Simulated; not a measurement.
# Scatterers in a linear Ag chain, part 2 of 5

Which defect blocks the current most, and in which spin?

DFT PBE, plane waves, PAW; relaxation of a chain's period (the session's first sound run).

So far. Step 2 (Relaxing the period): The cell's length comes to 2.653 Å with no moment.

## (3) The perfect wire

This step: DFT PBE, plane waves, PAW; channels and complex bands of a perfect chain.

At the relaxed period the Bloch states of the perfect chain are found at each energy: those that move forward count the open channels, and those that decay describe how a disturbance dies away inside the wire itself. An energy step of 0.035 eV is under the 0.039 eV that the program asks for its thermal average at 300 K.

input.yaml reads:

```yaml
crystal:
  lattice:
    - [7.5, 0.0, 0.0]
    - [0.0, 7.5, 0.0]
    - [0.0, 0.0, 2.6531019522]
  atoms:
    - { symbol: Ag, position: [0.5, 0.5, 0.0] }
kpoints:
  mp_grid: { grid: [1, 1, 31] }
scf:
  occupations: { method: fermi_dirac, width: 0.05 }
hamiltonian:
  xc: pbe
output:
  transmission:
    e_range: [-2, 2]
    de: 0.035
    kmesh: [1, 1]
    reduced_basis: true
    leads: [[0, 0]]
```

Launch:

```console
$ dft run input.yaml --threads 4 --pin off --max-ram 8192MiB --backend cpu --events-out ev --progress --plain --runs-dir out
```

Numbers of over 12 decimals in the logs are rounded to 6 here.

The program printed:

```text
[...]
Crystal: 1 atoms, lattice volume = 149.237 Å³
Basis set: ecut = 420 eV, 3009 PW (Γ)
Bands: 14, of which v1, the nominal top of the filled ones, is band 10 counted from 1 (9 counted from 0)
Symmetry: 16 space group operations
[...]
k-points: 16 of 31
[...]
SCF iter   1: F=—  HF=-7589.215456 eV  |F-HF|=—  |Δ(HF+E_count)|=         —  Δρ=1.34e-3  dr2=2.99e-3  ethr=1.77e-3  ⟨swp⟩=5.1  Hψ=1117  notcnv=0
[...]
SCF iter   6: F=-7589.217812 eV  HF=-7589.217812 eV  |F-HF|=5.31e-10  |Δ(HF+E_count)|=   1.09e-7  Δρ=1.12e-6  dr2=1.60e-9  ethr=3.23e-10  ⟨swp⟩=2.9  Hψ=745  notcnv=0
SCF 1 converged in 6 iterations: F = -7589.217812 eV  dr2 = 1.60e-9
[...]
transmission: 4 of 24 steps passed
transmission: 8 of 24 steps passed
[...]
transmission: 24 of 24 steps passed
SCF converged after 6 iterations
Free energy (F): -7589.217812 eV
[...]
Internal energy: -7589.213889 eV  (E = F + TS)
E sigma→0 (E₀):  -7589.215850 eV
Entropy (-TS):   -0.003923 eV (-3.923 meV/atom)
Fermi energy:    -2.588345 eV
[...]
--- Band table (eV; the first three rows and the last of 16) ---
  k-point 0: bands = [... 6 lower, -5.4196, -4.5482, -4.5482, -3.7191, 0.7233, 0.7233, 2.0964, 3.2861]
  k-point 1: bands = [... 6 lower, -5.4164, -4.5714, -4.5714, -3.7028, 0.7575, 0.7575, 2.1176, 3.3075]
  k-point 2: bands = [... 6 lower, -5.4070, -4.6390, -4.6390, -3.6536, 0.8582, 0.8582, 2.1812, 3.3715]
  k-point 15: bands = [... 6 lower, -5.1014, -5.1009, -4.3548, 1.1918, 3.1656, 5.8015, 5.8015, 6.9879]
--- Transmission ---
  basis      : 497 plane waves across, 4 finite elements along
  points     : 1, standing for a mesh of 1 x 1
  filling    : by the input's occupations and mesh, since the crystals that have channels conduct as metals do. If one of these is a semiconductor, that mesh has misplaced its level
  energies   : 115 from -2.000000 to 1.990000 eV about the Fermi level, 0.035000 eV apart; the leads are filled to 0.000000 eV, and channels, transmission and decay are at -0.005000 eV
  crystal 0  : Ag1, at the sites [0, 0], period 2.6531 Å: whole cells are its period
    offset         : up to 0.0000 Å between an atom of the period and one for which it stands
    filled         : 29.0 meV over the level at which it is neutral
    channels       : 1.000000e0 a spin
    conductance    : 1.3774e14 S/m² at 300 K; may be off by some 0.0 % by where its bands' edges are placed, 0.0 % from the distance to neutral
```

It took 7.6 s on 4 threads of Arm Neoverse V1, shared host; peak memory 0.45 GiB; 27 s of CPU time.

This step gave:

- energy at zero smearing: -7589.2159 eV
- channels at the energy nearest the Fermi level, one spin: 1
- conductance of the lead as this run defines it: 1.0000 G₀
- band gap: 0 eV

Open channels of the lead, one spin against energy, zero at the Fermi level:

energy (eV), open channels of the lead, one spin and a bar:
```
    -2.00       3.00 ##############################
    -1.90       1.00 ##########
    -1.79       1.00 ##########
    -1.69       0.00 
    -1.58       0.00 
    -1.48       0.00 
    -1.37       0.00 
    -1.23       0.00 
    -1.12       1.00 ##########
    -1.02       1.00 ##########
    -0.92       1.00 ##########
    -0.81       1.00 ##########
    -0.70       1.00 ##########
    -0.60       1.00 ##########
    -0.49       1.00 ##########
    -0.39       1.00 ##########
    -0.28       1.00 ##########
    -0.18       1.00 ##########
    -0.07       1.00 ##########
    -0.01       1.00 ##########
     0.07       1.00 ##########
     0.17       1.00 ##########
     0.28       1.00 ##########
     0.38       1.00 ##########
     0.48       1.00 ##########
     0.59       1.00 ##########
     0.69       1.00 ##########
     0.80       1.00 ##########
     0.91       1.00 ##########
     1.01       1.00 ##########
     1.11       1.00 ##########
     1.22       1.00 ##########
     1.36       1.00 ##########
     1.47       1.00 ##########
     1.57       1.00 ##########
     1.68       1.00 ##########
     1.78       1.00 ##########
     1.89       1.00 ##########
     1.99       1.00 ##########
```

The slowest values at each energy, most degenerate partners merged, listed up to 1.5 1/Å. The Im kz of the slowest decaying states by energy, zero at the Fermi level:

```csv
energy (eV),decay 1 (Å⁻¹),decay 2 (Å⁻¹),decay 3 (Å⁻¹),decay 4 (Å⁻¹)
-2.0000,0.574,0.777,0.777,1.36
-1.7550,0.0364,0.218,0.484,0.889
-1.5100,0.245,0.310,0.375,0.972
-1.2650,0.221,0.346,0.370,1.04
-0.9850,0.418,0.433,1.10,1.10
-0.7400,0.449,0.497,1.14,1.14
-0.4950,0.472,0.552,1.18,1.18
-0.2500,0.489,0.600,1.17,1.21
-0.0050,0.501,0.642,1.14,1.23
0.2400,0.507,0.680,1.11,1.21
0.4850,0.510,0.714,1.08,1.19
0.7650,0.507,0.748,1.04,1.16
1.0100,0.5,0.774,1.01,1.14
1.2550,0.489,0.798,0.977,1.12
1.5000,0.473,0.819,0.941,1.10
1.7450,0.452,0.838,0.904,1.07
```

By hand: the program gives 1.3774 × 10^14 S/m² over the cell's cross-section of 56.25 Å² = 5.625 × 10^-19 m², so one cell conducts 7.748 × 10^-5 S. Divided by G0 = 2e²/h = 7.748 × 10^-5 S this is 1.000 G0, a resistance of 12.9 kΩ.

At the computed energy nearest the Fermi level there are 1 channel a spin, and the thermal average gives 1.000 G₀.

## (4) Relaxing the junction, 12 atoms, spin collinear, start atoms

This step: DFT PBE, plane waves, PAW; relaxation of a junction in a chain, ends held.

System of this step: linear Ag chain, two Ag replaced by Pt, 2 periods apart. The cell holds 12 atoms: 10 Ag and 2 Pt. Its edges and angles: a = 7.500 Å, b = 7.500 Å, c = 31.513 Å, α = 90.0°, β = 90.0°, γ = 90.0°. Regions: held atoms, 8 atoms (8 Ag); free atoms, 4 atoms (2 Ag and 2 Pt). Vacuum lies along a and b. The structure's axis is c.

4 atoms at the defect are free to relax, while 8 stay where the perfect chain has them, so that the ends still repeat as a lead.

input.yaml reads:

```yaml
crystal:
  lattice:
    - [7.5, 0.0, 0.0]
    - [0.0, 7.5, 0.0]
    - [0.0, 0.0, 31.5132234258]
  atoms:
    - { symbol: Ag, position: [0.5, 0.5, 0.0] }
    - { symbol: Ag, position: [0.5, 0.5, 0.084190117] }
    - { symbol: Ag, position: [0.5, 0.5, 0.168380233] }
    - { symbol: Ag, position: [0.5, 0.5, 0.25257035] }
    - { symbol: Ag, position: [0.5, 0.5, 0.336760466] }
    - { symbol: Pt, position: [0.5, 0.5, 0.418380233], spin: 0.6 }
    - { symbol: Ag, position: [0.5, 0.5, 0.5] }
    - { symbol: Pt, position: [0.5, 0.5, 0.581619767], spin: 0.6 }
    - { symbol: Ag, position: [0.5, 0.5, 0.663239534] }
    - { symbol: Ag, position: [0.5, 0.5, 0.74742965] }
    - { symbol: Ag, position: [0.5, 0.5, 0.831619767] }
    - { symbol: Ag, position: [0.5, 0.5, 0.915809883] }
magnetization:
  spin_polarized: true
kpoints:
  mp_grid: { grid: [1, 1, 2] }
scf:
  occupations: { method: fermi_dirac, width: 0.05 }
hamiltonian:
  xc: pbe
relax:
  constraints: [{ sites: [0, 1, 2, 3, 8, 9, 10, 11] }]
  f_tol: 0.03
  max_steps: 40
```

The program printed:

```text
Warning: crystal.symmetry: narrowed to the stabiliser of the relax constraints — unitary ops 16 → 8; lowered at sites 4, 8 (the operations that carried what is held of a site onto what its image site leaves free; the constrained walk keeps no symmetry that its constraints do not admit)
[...]
Crystal: 12 atoms, lattice volume = 1772.619 Å³
Basis set: ecut = 420 eV, 34633 PW (Γ), exchange–correlation on 108×108×432 points (8 copies of the dense FFT grid, shifted against one another)
Bands: 137, of which v1, the nominal top of the filled ones, is band 113 counted from 1 (112 counted from 0)
Symmetry: 8 space group operations
k-points: 2
[...]
Starting moments: Σ|m| = 1.2 μB on 2 of 12 sites
[...]
SCF iter   1: F=—  HF=-100931.703502 eV  |F-HF|=—  |Δ(HF+E_count)|=         —  Δρ=6.49e-3 (↑4.54e-3 ↓6.49e-3)  dr2=9.02e0  dr2_m=4.30e-2  M=1.248 μB ∫|m|=1.287 μB  β_m=0.30  ethr=3.10e-3  ⟨swp⟩=7.5  Hψ=2302  notcnv=0  defer=2
[...]
spin=Collinear: LDOS preconditioning applied to the charge; magnetization (m = ρ↑ − ρ↓) channel mixes plain (no charge-response kernel on spin).
SCF iter   2: F=—  HF=-100931.279049 eV  |F-HF|=—  |Δ(HF+E_count)|=   4.24e-1  Δρ=4.29e-3 (↑3.23e-3 ↓4.29e-3)  dr2=3.92e0  dr2_m=2.24e-2  M=1.451 μB ∫|m|=1.486 μB  β_m=0.48  ethr=3.10e-3  ⟨swp⟩=1.5  Hψ=634  notcnv=0  defer=18
[...]
SCF iter  29: F=-100931.075669 eV  HF=-100931.075671 eV  |F-HF|=1.66e-6  |Δ(HF+E_count)|=   2.59e-7  Δρ=5.26e-6 (↑4.86e-6 ↓5.26e-6)  dr2=1.85e-6  dr2_m=1.45e-8  M=2.169 μB ∫|m|=2.331 μB  ethr=3.11e-9  ⟨swp⟩=3.0  Hψ=1459  notcnv=0
SCF 1 converged in 29 iterations: F = -100931.075669 eV  dr2 = 1.85e-6
[...]
relax step   1: F+E_penalty+E_count = -100931.07566908 eV  Δ(F+E_penalty+E_count) = +0.000e0 eV  max|allowed force component| = 2.200e-1 eV/Å  Δτ_max = 0.0000 Å  (29 SCF iters, dr2 threshold 2.25e-5 eV, accepted)
[...]
Starting moments: Σ|m| = 1.2 μB on 2 of 12 sites; this step starts from the density that it was given
[...]
SCF iter  10: F=-100931.078905 eV  HF=-100931.078906 eV  |F-HF|=2.74e-7  |Δ(HF+E_count)|=   1.66e-9  Δρ=3.15e-6 (↑4.01e-7 ↓3.15e-6)  dr2=3.25e-7  dr2_m=4.40e-8  M=2.176 μB ∫|m|=2.342 μB  ethr=2.92e-10  ⟨swp⟩=1.8  Hψ=1119  notcnv=0
SCF 2 converged in 10 iterations: F = -100931.078905 eV  dr2 = 3.25e-7
relax step   2: F+E_penalty+E_count = -100931.07890524 eV  Δ(F+E_penalty+E_count) = -3.236e-3 eV  max|allowed force component| = 5.499e-2 eV/Å  Δτ_max = 0.0324 Å  (10 SCF iters, dr2 threshold 3.03e-6 eV, accepted)
SCF iter   1: F=—  HF=-100931.079996 eV  |F-HF|=—  |Δ(HF+E_count)|=         —  Δρ=1.02e-4 (↑3.02e-5 ↓1.02e-4)  dr2=1.49e-4  dr2_m=3.56e-5  M=2.174 μB ∫|m|=2.341 μB  β_m=0.65  ethr=4.92e-7  ⟨swp⟩=3.2  Hψ=1015  notcnv=0  defer=50
[...]
SCF iter  13: F=-100931.079188 eV  HF=-100931.079188 eV  |F-HF|=1.28e-8  |Δ(HF+E_count)|=  2.91e-10  Δρ=4.79e-7 (↑3.09e-8 ↓4.79e-7)  dr2=1.40e-8  dr2_m=9.78e-10  M=2.174 μB ∫|m|=2.340 μB  ethr=1.00e-12  ⟨swp⟩=1.0  Hψ=1167  notcnv=0
SCF 3 converged in 13 iterations: F = -100931.079188 eV  dr2 = 1.40e-8
relax step   3: F+E_penalty+E_count = -100931.07918781 eV  Δ(F+E_penalty+E_count) = -2.826e-4 eV  max|allowed force component| = 1.480e-3 eV/Å  Δτ_max = 0.0055 Å  (13 SCF iters, accepted)
an SCF from antiferromagnetic starting moments (0.00, 0.00, 0.00, 0.00, 0.00, -0.75, 0.00, 0.74, 0.00, 0.00, 0.00, 0.00 Bohr magnetons, atom by atom) was not made, so that it is not known whether that order lies lower: the deck asks for what bars it, or types moments that do (magnetization.spin_polarized, in the input reference, names some of the keys), or the run goes by scf.lower_state_search: light, the default, which as a rule tries one only behind a close that has lost an order of both signs, or on which an open d or half-filled 4f shell of a PAW file has lost a moment that was set nearer to Hund's than to what is left; [rest of the remark cut]
SCF converged after 13 iterations
Magnetization: 2.1737 μB (114.0869 up, 111.9131 down)
Absolute magnetization: 2.3414 μB (∫|ρ↑−ρ↓|, with the PAW one-centre terms)
[...]
Per-site moments (μB) at R_I (Å): [(-0.00359871, 1.094405), (0.00662772, 1.094405), (-0.00402039, 1.094405), (0.00673168, 1.083311), (0.017073, 1.068435), (0.727514, 1.059172), (0.055417, 1.059172), (0.726853, 1.059326), (0.016846, 1.068130), (0.00701201, 1.094405), (-0.0040432, 1.094405), (0.00664367, 1.094405)]
Free energy (F): -100931.079188 eV
[...]
Internal energy: -100930.909636 eV  (E = F + TS)
E sigma→0 (E₀):  -100930.994412 eV
Entropy (-TS):   -0.169551 eV (-14.129 meV/atom)
Fermi energy:    -2.676071 eV
[...]
--- Forces (eV/Å), atoms counted from 1 ---
  atom   1  Ag    -0.00000000     0.00000000    -0.00146805
  atom   2  Ag     0.00000000     0.00000000     0.01030532
  atom   3  Ag     0.00000000     0.00000000    -0.02006087
  atom   4  Ag     0.00000000     0.00000000    -0.10479097
  atom   5  Ag    -0.00000000     0.00000000    -0.00147956
  atom   6  Pt     0.00000000     0.00000000    -0.00015187
  atom   7  Ag    -0.00000000     0.00000000     0.00014943
  atom   8  Pt     0.00000000     0.00000000     0.00130751
  atom   9  Ag    -0.00000000     0.00000000     0.11478630
  atom  10  Ag    -0.00000000     0.00000000    -0.00517331
  atom  11  Ag     0.00000000     0.00000000     0.01366016
  atom  12  Ag     0.00000000     0.00000000    -0.00708321
  max |Σ_I F_I| component: 8.75e-7 eV/Å
--- Relaxed structure (3 steps of the walk, 3 accepted, 0 SCFs on fresh bases) ---
  F+E_penalty+E_count = -100931.07918781 eV   max|allowed force component| = 1.480e-3 eV/Å
  atoms:
    - { symbol: Ag, position: [0.5, 0.5, 0.0] }
    - { symbol: Ag, position: [0.5, 0.5, 0.084190117] }
    - { symbol: Ag, position: [0.5, 0.5, 0.168380233] }
    - { symbol: Ag, position: [0.5, 0.5, 0.25257035] }
    - { symbol: Ag, position: [0.5, 0.5, 0.335907] }
    - { symbol: Pt, position: [0.5, 0.5, 0.418099] }
    - { symbol: Ag, position: [0.5, 0.5, 0.499579] }
    - { symbol: Pt, position: [0.5, 0.5, 0.581071] }
    - { symbol: Ag, position: [0.5, 0.5, 0.663240] }
    - { symbol: Ag, position: [0.5, 0.5, 0.74742965] }
    - { symbol: Ag, position: [0.5, 0.5, 0.831619767] }
    - { symbol: Ag, position: [0.5, 0.5, 0.915809883] }
```

It took 1.7 min on 4 threads; peak memory 3.9 GiB.

Step by step:

```csv
step,energy less that of the first step (eV),largest force component (eV/Å)
1,0.0000,0.2200
2,-0.0032,0.0550
3,-0.0035,0.0015
```

The atoms that moved most (Å):

```csv
atom,dx,dy,dz,length
Ag5,0.000,0.000,-0.027,0.027
Pt8,0.000,0.000,-0.017,0.017
Ag7,0.000,0.000,-0.013,0.013
Pt6,0.000,0.000,-0.009,0.009
```

This step gave:

```yaml
energy_at_zero_smearing: -100930.9944 eV
total_moment: 2.174 μB
absolute_moment: 2.341 μB
```

Site moment by atom:

```csv
atom,site moment (μB)
Ag1,-0.004
Ag2,0.007
Ag3,-0.004
Ag4,0.007
Ag5,0.017
Pt6,0.728
Ag7,0.055
Pt8,0.727
Ag9,0.017
Ag10,0.007
Ag11,-0.004
Ag12,0.007
```

The largest force component on a free atom ends at 0.001 eV/Å, under the limit of 0.03. The first Pt ends nearest to Ag at 2.57 Å and Ag at 2.59 Å; its sphere holds +0.73 μB.

(Part 2 of 5 ends here.)

[Logs are printed without paths, hosts, clocks, repeated set-up lines and the standing remarks that a program may print on its own settings, such as how far it seeks lower states.]

[Hosts, paths, dates, database ids (printed as entryN), source tags and the programs' standing remarks are cut or masked in the printed files.]
